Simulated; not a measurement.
# How the smearing shapes the phonons of W-Ag-W stack of (100) layers

Wanted: frequencies of W-Ag-W stack of (100) layers solved wavevector by wavevector at several smearings. The first relaxation steps of the session are not shown, so no cell shown is the starting entry, unless a step says so.

Calculated with an electronic-structure code; DFT PBEsol, scalar-relativistic, plane waves, PAW; PAW set soft_1.

**1. The cell after earlier relaxation steps**

The cell holds 3 atoms: 2 W and 1 Ag. Cell: a = 2.573 Å, b = 2.573 Å, c = 31.980 Å, α = 90.0°, β = 90.0°, γ = 90.0°. Vacuum lies along c.

**2. Relaxing tightly for phonons**

Residual forces and stress shift phonon frequencies, so the cell is relaxed again, with tight thresholds and the mesh and smearing of this input. Earlier relaxation steps are not shown.

File input.yaml:

```yaml
crystal:
  lattice:
    - [2.5728447991, 0.0, 0.0]
    - [0.0, 2.5728447991, 0.0]
    - [0.0, 0.0, 31.9799998756]
  atoms:
    - { symbol: W, position: [0.0, 0.0, 0.1641399607] }
    - { symbol: Ag, position: [0.5, 0.5, 0.2359287064] }
    - { symbol: W, position: [0.0, 0.0, 0.307717452] }
  periodic: [true, true, false]
kpoints:
  mp_grid: { grid: [12, 12, 1] }
hamiltonian:
  xc: pbesol
  pseudopotentials: { kind: paw, paw: { folder: soft_1 }, xc_functional: pbe }
scf:
  occupations: { method: methfessel_paxton, width: 0.2 }
output:
  forces: true
  stress: true
  eigenvalues: true
  write_density: true
  write_potential: true
  elf: true
  volumetric_format: npy
relax:
  adjacent_minimum: "off"
  f_tol: 0.001
  max_steps: 60
  cell: { stress_2d_tol: 0.002 }
```

Started as:

```
$ dft run input.yaml --threads 4 --pin off --max-ram 12288MiB --backend cpu --events-out ev --progress --plain --runs-dir out
```

Numbers of over 12 decimals in the logs are rounded to 6 here.

The log of the run:

```text
[the first part of the log is left out]
  E_paw        = -20788.868694  (= ΣΔE_a)
  E_vpaw       = -826.074030  (= ΣTr[D̂ρ^β])
  E_aug_tail   = 0.000682  (compensation charges beyond the density's cutoff)
  E_ewald      = 87542.351992
  E_core_change = 0.766456  (= ΣΔE_core)
  E_smearing   = 0.002514  (= −TS)
  E_closure    = -0.000000  (closes the sum)
  Σ components = -28032.604466   (vs F -28032.604466, Δ=0.00e0)
--- Forces (eV/Å), atoms counted from 1 ---
  atom   1  W     -0.00000000     0.00000000    -0.00006725
  atom   2  Ag    -0.00000000     0.00000000     0.00000000
  atom   3  W     -0.00000000     0.00000000     0.00006725
  max |Σ_I F_I| component: 1.36e-20 eV/Å
--- 2D stress c σ (N/m, compression-positive) ---
       -0.001020       0.000000       0.000000
        0.000000      -0.001020       0.000000
        0.000000       0.000000       0.000000
  P = ½ c Tr σ = -0.0010 N/m
--- Band table (eV; the first three rows and the last of 28) ---
  k-point 0: bands = ["-98.1792", "-79.5362", "-79.5362", "-61.6497", "-61.4998", "-61.4998", "-43.8587", "-43.8536", "-42.9374", "-42.9374", "-42.9372", "-42.9372", "-14.1239", "-12.8568", "-12.7532", "-12.6525", "-9.7347", "-9.7347", "-9.6961", "-9.6132", "-9.4744", "-8.8114", "-7.7177", "-6.3188", "-5.4776", "-2.5857", "-2.5857", "-2.2795", "-2.2795"]
  k-point 1: bands = ["-98.1772", "-79.5275", "-79.5274", "-61.6475", "-61.5219", "-61.4980", "-43.8461", "-43.8415", "-43.0530", "-43.0530", "-42.9278", "-42.9276", "-13.9102", "-12.7739", "-12.5651", "-12.4193", "-9.9817", "-9.7175", "-9.5088", "-9.4355", "-9.2509", "-8.9168", "-7.4640", "-6.3421", "-5.7288", "-2.8112", "-2.5268", "-2.2482", "-2.2067"]
  k-point 2: bands = ["-98.1716", "-79.5035", "-79.5035", "-61.6416", "-61.5820", "-61.4931", "-43.8116", "-43.8080", "-43.3613", "-43.3610", "-42.9013", "-42.9012", "-13.3698", "-12.5607", "-12.0151", "-11.9734", "-10.2507", "-9.6709", "-9.4432", "-9.1941", "-8.7818", "-8.3472", "-6.9197", "-6.4378", "-6.3427", "-3.1704", "-2.3684", "-2.1619", "-1.8160"]
  k-point 27: bands = ["-98.1187", "-79.2763", "-79.2763", "-61.7890", "-61.7890", "-61.5860", "-44.3024", "-44.3024", "-44.3017", "-44.3017", "-43.4940", "-43.4927", "-13.0653", "-11.8979", "-11.8979", "-11.7017", "-10.8779", "-8.7587", "-7.7257", "-7.6073", "-7.6073", "-6.3011", "-6.3011", "-3.9824", "-3.4215", "-0.3111", "-0.3111", "2.9439", "2.9442"]
--- Relaxed structure (5 steps of the walk, 4 accepted, 1 SCFs on fresh bases) ---
  F+E_penalty+E_count = -28032.60446556 eV   max|allowed force component| = 6.725e-5 eV/Å   (the final SCF, on the basis selected at the relaxed cell)
  cell:  # Å, volume = 216.9967 Å³
    - [2.564957, 0, 0.0]
    - [0, 2.564957, 0.0]
    - [0.0, 0.0, 32.983216]
  atoms:
    - { symbol: W, position: [0, 0, 0.158550] }
    - { symbol: Ag, position: [0.5, 0.5, 0.228753] }
    - { symbol: W, position: [0, 0, 0.298956] }
```

The job ended after 22 s (4 threads of Arm Neoverse V1, shared host; peak memory 0.61 GiB).

Relaxation path:

```
step  energy less that of the first step (eV)  largest force component (eV/Å)  volume (Å³)
   1                                   0.0000                          0.0768       218.33
   2                                   0.0018                          0.1544       216.53
   3                                  -0.0029                          0.0049       216.78
   4                                  -0.0029                          0.0025       217.02
   5                                  -0.0029                          0.0000       217.00
   6                                  -0.0028                          0.0001       217.00
```

The log counts 1 steps on a newly chosen plane-wave basis, not all of them marked here; energy and pressure can jump at such steps. Relaxation step 2 was tried and not accepted.

```
cell as run  before  after  change
      a (Å)   2.573  2.565  -0.3 %
      b (Å)   2.573  2.565  -0.3 %
```

The atoms that moved most (Å, along periodic axes as changes of fractional coordinates times the final cell, across vacuum about the mean position):

```
atom     dx     dy      dz  length
  W1  0.000  0.000  -0.020   0.020
  W3  0.000  0.000   0.020   0.020
```

The relaxed structure:

```xyz
3
Lattice="2.5650 0.0000 0.0000 0.0000 2.5650 0.0000 0.0000 0.0000 32.9832" Properties=species:S:1:pos:R:3
W     0.0000    0.0000    5.2295
Ag    1.2825    1.2825    7.5450
W     0.0000    0.0000    9.8605
```

Numbers from this step:

- metallic on mesh: yes
- gap on the k-mesh: 0 eV

ELF in the ca plane at fractional y = 0.000, with atoms of W within 0.2 Å of it. It is the smooth field of the valence electrons, not physical close to the nuclei.

Ten even steps from '0' (0.00) to '9' (0.67), each cell a mean:
```
00000000121279688333223338959721210000000000
00000001222259996333223335999522221000000000
00000001245445764443223444675445421000000000
00000001356765555543223455555676531000000000
00000001345555554543223454555556431000000000
00000001233347985343223434898433321000000000
00000001122269898333223337989622211000000000
00000000111288269333223338728821110000000000
```
Columns run along c (16.0 Å, from fractional 0.00 to 0.49 of the cell), rows up along a (2.6 Å). Atoms in or near the plane, at fractional coordinates: W at (0.16, 0.00), W at (0.30, 0.00).

Valence density in the ca plane at fractional y = 0.000, with atoms of W within 0.2 Å of it. It is the smooth field of the valence electrons, not physical close to the nuclei.

Values in e/Å³, 5 rows by 16 columns, each cell a mean:
```
0.0 0.0 0.0 0.0 1.5 4.5 0.5 0.2 0.2 3.3 3.0 0.1 0.0 0.0 0.0 0.0
0.0 0.0 0.0 0.0 0.5 1.4 0.3 0.3 0.3 1.0 0.9 0.1 0.0 0.0 0.0 0.0
0.0 0.0 0.0 0.0 0.3 0.6 0.3 0.3 0.3 0.5 0.4 0.1 0.0 0.0 0.0 0.0
0.0 0.0 0.0 0.0 0.8 2.5 0.4 0.2 0.2 1.8 1.6 0.1 0.0 0.0 0.0 0.0
0.0 0.0 0.0 0.0 1.9 5.1 0.6 0.2 0.2 3.9 3.5 0.1 0.0 0.0 0.0 0.0
```
Columns run along c (16.0 Å, from fractional 0.00 to 0.49 of the cell), rows up along a (2.6 Å). Atoms in or near the plane, at fractional coordinates: W at (0.16, 0.00), W at (0.30, 0.00).

Electrostatic potential energy in the ca plane at fractional y = 0.000, with atoms of W within 0.2 Å of it. With pseudopotentials it is smooth inside the atoms' cores, unlike the true potential.

Values in eV, 5 rows by 16 columns, each cell a mean:
```
  0   0   0  -2 -29 -49 -14  -4  -7 -43 -41  -5   0   0   0   0
  0   0   0  -1 -13 -28  -7  -6  -6 -22 -21  -3   0   0   0   0
  0   0   0  -1  -7 -14  -6  -8  -5 -12 -11  -2   0   0   0   0
  0   0   0  -2 -20 -39 -10  -5  -6 -32 -30  -4   0   0   0   0
  0   0   0  -3 -32 -50 -17  -3  -7 -45 -43  -6   0   0   0   0
```
Columns run along c (16.0 Å, from fractional 0.00 to 0.49 of the cell; values clipped at the 3rd and 97th percentile), rows up along a (2.6 Å). Atoms in or near the plane, at fractional coordinates: W at (0.16, 0.00), W at (0.30, 0.00).

The relaxation ends with a largest force component of 6.7e-5 eV/Å.

**3. Phonons along a line: Fermi–Dirac smearing of 0.1 eV**

Each wavevector is solved by itself, so no interpolation smooths a dip of the branch.

File input.yaml:

```yaml
crystal:
  lattice:
    - [2.5649567768, 0.0, 0.0]
    - [0.0, 2.5649567768, 0.0]
    - [0.0, 0.0, 32.9832163078]
  atoms:
    - { symbol: W, position: [0.0, 0.0, 0.1585495987] }
    - { symbol: Ag, position: [0.5, 0.5, 0.2287527065] }
    - { symbol: W, position: [0.0, 0.0, 0.2989558144] }
  periodic: [true, true, false]
kpoints:
  mp_grid: { grid: [16, 16, 1] }
hamiltonian:
  xc: pbesol
  pseudopotentials: { kind: paw, paw: { folder: soft_1 }, xc_functional: pbe }
scf:
  occupations: { method: fermi_dirac, width: 0.1 }
output:
  eigenvalues: true
phonons:
  method: dfpt
  qpoints:
    - [0, 0, 0]
    - [0.0, 0.0625, 0.0]
    - [0.0, 0.1875, 0.0]
    - [0.0, 0.3125, 0.0]
    - [0.0, 0.4375, 0.0]
```

The log of the run:

```text
Warning: crystal.symmetry: narrowed to the stabiliser of the run's FFT grids — unitary ops 16 → 8. A phonons.method: dfpt run fills in the rows of the dynamical matrix that it does not solve by its symmetry operations, which is exact only for operations that map its FFT grids onto themselves: filled in by any other, the frequencies could depend on the order in which like atoms are typed, or, by more than the grids' own error, on where the crystal sits among the grids' points. Excluded: 8 operations. The run can therefore solve more perturbations, solve them on more k-points, or both, and cost more. [rest of the remark cut]
[...]
Crystal: 3 atoms, lattice volume = 216.997 Å³
Basis set: ecut = 420 eV, 4291 PW (Γ), exchange–correlation on 36×36×450 points (8 copies of the dense FFT grid, shifted against one another)
Bands: 29, of which v1, the nominal top of the filled ones, is band 24 counted from 1 (23 counted from 0)
Symmetry: 16 space group operations
k-points: 45 of 256 (irreducible under 8 space group operations)
[...]
SCF iter   1: F=—  HF=-28034.849246 eV  |F-HF|=—  |Δ(HF+E_count)|=         —  Δρ=6.25e-2  dr2=1.52e1  ethr=3.10e-3  ⟨swp⟩=14.3  Hψ=10276  notcnv=0
[...]
SCF iter  12: F=-28032.653722 eV  HF=-28032.653722 eV  |F-HF|=9.09e-11  |Δ(HF+E_count)|=  2.44e-10  Δρ=3.09e-8  dr2=1.53e-12  ethr=1.00e-12  ⟨swp⟩=15.9  Hψ=10831  notcnv=0
SCF 1 converged in 12 iterations: F = -28032.653722 eV  dr2 = 1.53e-12
[...]
NSCF: frozen V_eff on 45 k-points
[...]
DFPT response loops at q = (0, 0, 0) (fractional): preconditioner auto → none (partly filled bands, converged f_vac=0.724); β = 0.50; Broyden in place of MSR1
[...]
SCF converged after 12 iterations
Free energy (F): -28032.653722 eV
[...]
Internal energy: -28032.587266 eV  (E = F + TS)
E sigma→0 (E₀):  -28032.620494 eV
Entropy (-TS):   -0.066457 eV (-22.152 meV/atom)
Fermi energy:    -5.601596 eV
[...]
--- Band table (eV; the first three rows and the last of 45) ---
  k-point 0: bands = [... 20 lower, -9.4262, -8.7512, -7.6755, -6.2943, -5.4519, -2.5419, -2.5419, -2.2353, ... 1 higher]
  k-point 1: bands = [... 20 lower, -9.3229, -8.8115, -7.5266, -6.3057, -5.5926, -2.6783, -2.5083, -2.2176, ... 1 higher]
  k-point 2: bands = [... 20 lower, -8.9791, -8.8250, -7.1558, -6.3522, -5.9931, -2.9671, -2.4135, -2.1666, ... 1 higher]
  k-point 44: bands = [... 20 lower, -7.5643, -6.2575, -6.2575, -3.9417, -3.3801, -0.2667, -0.2667, 2.9973, ... 1 higher]
--- Phonons (Γ-DFPT): 6 representative perturbations + reference (Σ response iterations 27) ---
  ASR residual: 1.010e-3 → 0.000e0 eV/Å²; symmetrization residual: 1.349e-5 eV/Å²
  The last average, over the group as it would stand without the narrowing to the FFT grids, took up to 6.242e-6 eV/Å² of the zone centre's force constants
  ASR residual per site (eV/Å²): 9.85e-4 1.29e-4 1.01e-3
  Γ frequencies (cm⁻¹): 0.00 0.00 0.00 48.59 48.59 90.26 94.09 94.09 170.68
  non-analytic LO–TO correction: not included (Born effective charges unavailable; polar crystals: no LO–TO splitting at Γ)
--- Phonons (arbitrary-q DFPT): 5 explicit q-points ---
  q = [0, 0, 0] (of the zone-centre solve; hermiticity 3.02e-6, symmetrization 2.04e-12, taken by the last average 6.99e-7): -0.00 -0.00 0.00 48.59 48.59 90.26 94.09 94.09 170.68
  q = [0, 0.0625, 0] (9 solved perturbations on 144 of 256 k-point pairs; hermiticity 2.41e-6, symmetrization 1.92e-9, taken by the last average 1.31e-6): -13.85 10.01 45.79 45.83 65.55 88.44 93.08 109.64 169.52
[...]
sum rule: each row above includes the acoustic sum rule's correction from the zone centre's row sums; it moved no ω² by more than (1.22 cm⁻¹)²
```

The job ended after 16 min (4 threads; peak memory 2.1 GiB; 63 min of CPU time).

Each wavevector solved by linear response. Table of frequency by |q| along the line; 7 of 9 lines:

```
|q| along the line (Å⁻¹)  mode 1 (cm⁻¹)  mode 2 (cm⁻¹)  mode 3 (cm⁻¹)  mode 4 (cm⁻¹)  mode 5 (cm⁻¹)  mode 6 (cm⁻¹)  mode 7 (cm⁻¹)
                   0.000              0              0              0           48.6           48.6           90.3           94.1
                   0.153          -13.8           10.0           45.8           45.8           65.5           88.4           93.1
                   0.459          -37.6           18.1           42.0           83.7           85.5            119            125
                   0.765          -39.0          -14.8           68.3           73.4           90.0            133            166
                   1.072          -77.8          -77.7           48.9            102            102            119            171
```

**4. Wavevectors along a line: Fermi–Dirac smearing of 0.25 eV**

The smearing blurs the Fermi surface that screens the phonons; a Fermi–Dirac width is an electronic temperature.

Edit input.yaml of step 3 so:

```diff
@@ -16,3 +16,3 @@
 scf:
-  occupations: { method: fermi_dirac, width: 0.1 }
+  occupations: { method: fermi_dirac, width: 0.25 }
 output:
```

Wider smearing eases the sum over k-points of a metal but moves the result away from its zero-temperature value.

The log of the run:

```text
[...]
band count auto-derived: 33 (N_el = 47.0; filled up to band 24; 29 by the electrons, moments and atoms)
[...]
Crystal: 3 atoms, lattice volume = 216.997 Å³
Basis set: ecut = 420 eV, 4291 PW (Γ), exchange–correlation on 36×36×450 points (8 copies of the dense FFT grid, shifted against one another)
Bands: 33, of which v1, the nominal top of the filled ones, is band 24 counted from 1 (23 counted from 0)
Symmetry: 16 space group operations
k-points: 45 of 256 (irreducible under 8 space group operations)
[...]
SCF iter   1: F=—  HF=-28035.116084 eV  |F-HF|=—  |Δ(HF+E_count)|=         —  Δρ=6.25e-2  dr2=1.54e1  ethr=3.10e-3  ⟨swp⟩=15.0  Hψ=11956  notcnv=0
[...]
SCF iter  12: F=-28032.850462 eV  HF=-28032.850462 eV  |F-HF|=9.46e-11  |Δ(HF+E_count)|=   1.37e-9  Δρ=4.16e-8  dr2=9.03e-12  ethr=1.00e-12  ⟨swp⟩=19.4  Hψ=12845  notcnv=0
SCF 1 converged in 12 iterations: F = -28032.850462 eV  dr2 = 9.03e-12
[...]
SCF converged after 12 iterations
Free energy (F): -28032.850462 eV
[...]
Internal energy: -28032.351037 eV  (E = F + TS)
E sigma→0 (E₀):  -28032.600749 eV
Entropy (-TS):   -0.499424 eV (-166.475 meV/atom)
Fermi energy:    -5.521233 eV
[...]
--- Band table (eV; the first three rows and the last of 45) ---
  k-point 0: bands = [... 20 lower, -9.3673, -8.7163, -7.6111, -6.2418, -5.4042, -2.4660, -2.4660, -2.1593, ... 5 higher]
  k-point 1: bands = [... 20 lower, -9.2552, -8.7765, -7.4630, -6.2521, -5.5422, -2.6045, -2.4325, -2.1415, ... 5 higher]
  k-point 2: bands = [... 20 lower, -8.9440, -8.7490, -7.0925, -6.2955, -5.9371, -2.8982, -2.3375, -2.0904, ... 5 higher]
  k-point 44: bands = [... 20 lower, -7.4953, -6.1887, -6.1887, -3.8747, -3.3139, -0.2133, -0.2133, 3.0857, ... 5 higher]
  ° read free of the cell's end (the report's vacuum.weakly_bound_levels)
[...]
ASR residual: 2.150e-3 → 0.000e0 eV/Å²; symmetrization residual: 1.172e-5 eV/Å²
[...]
ASR residual per site (eV/Å²): 2.15e-3 1.18e-4 2.15e-3
  Γ frequencies (cm⁻¹): 0.00 0.00 0.00 47.86 47.86 89.41 94.03 94.03 170.49
[...]
--- Phonons (arbitrary-q DFPT): 5 explicit q-points ---
[...]
```

It took 19 min on 4 threads; peak memory 2.2 GiB; 73 min of CPU time.

[end of part 1 of 2]

[Logs are printed without paths, hosts, clocks, repeated set-up lines and the standing remarks that a program may print on its own settings, such as how far it seeks lower states.]

[Hosts, paths, dates, database ids (printed as entryN), source tags and the programs' standing remarks are cut or masked in the printed files.]
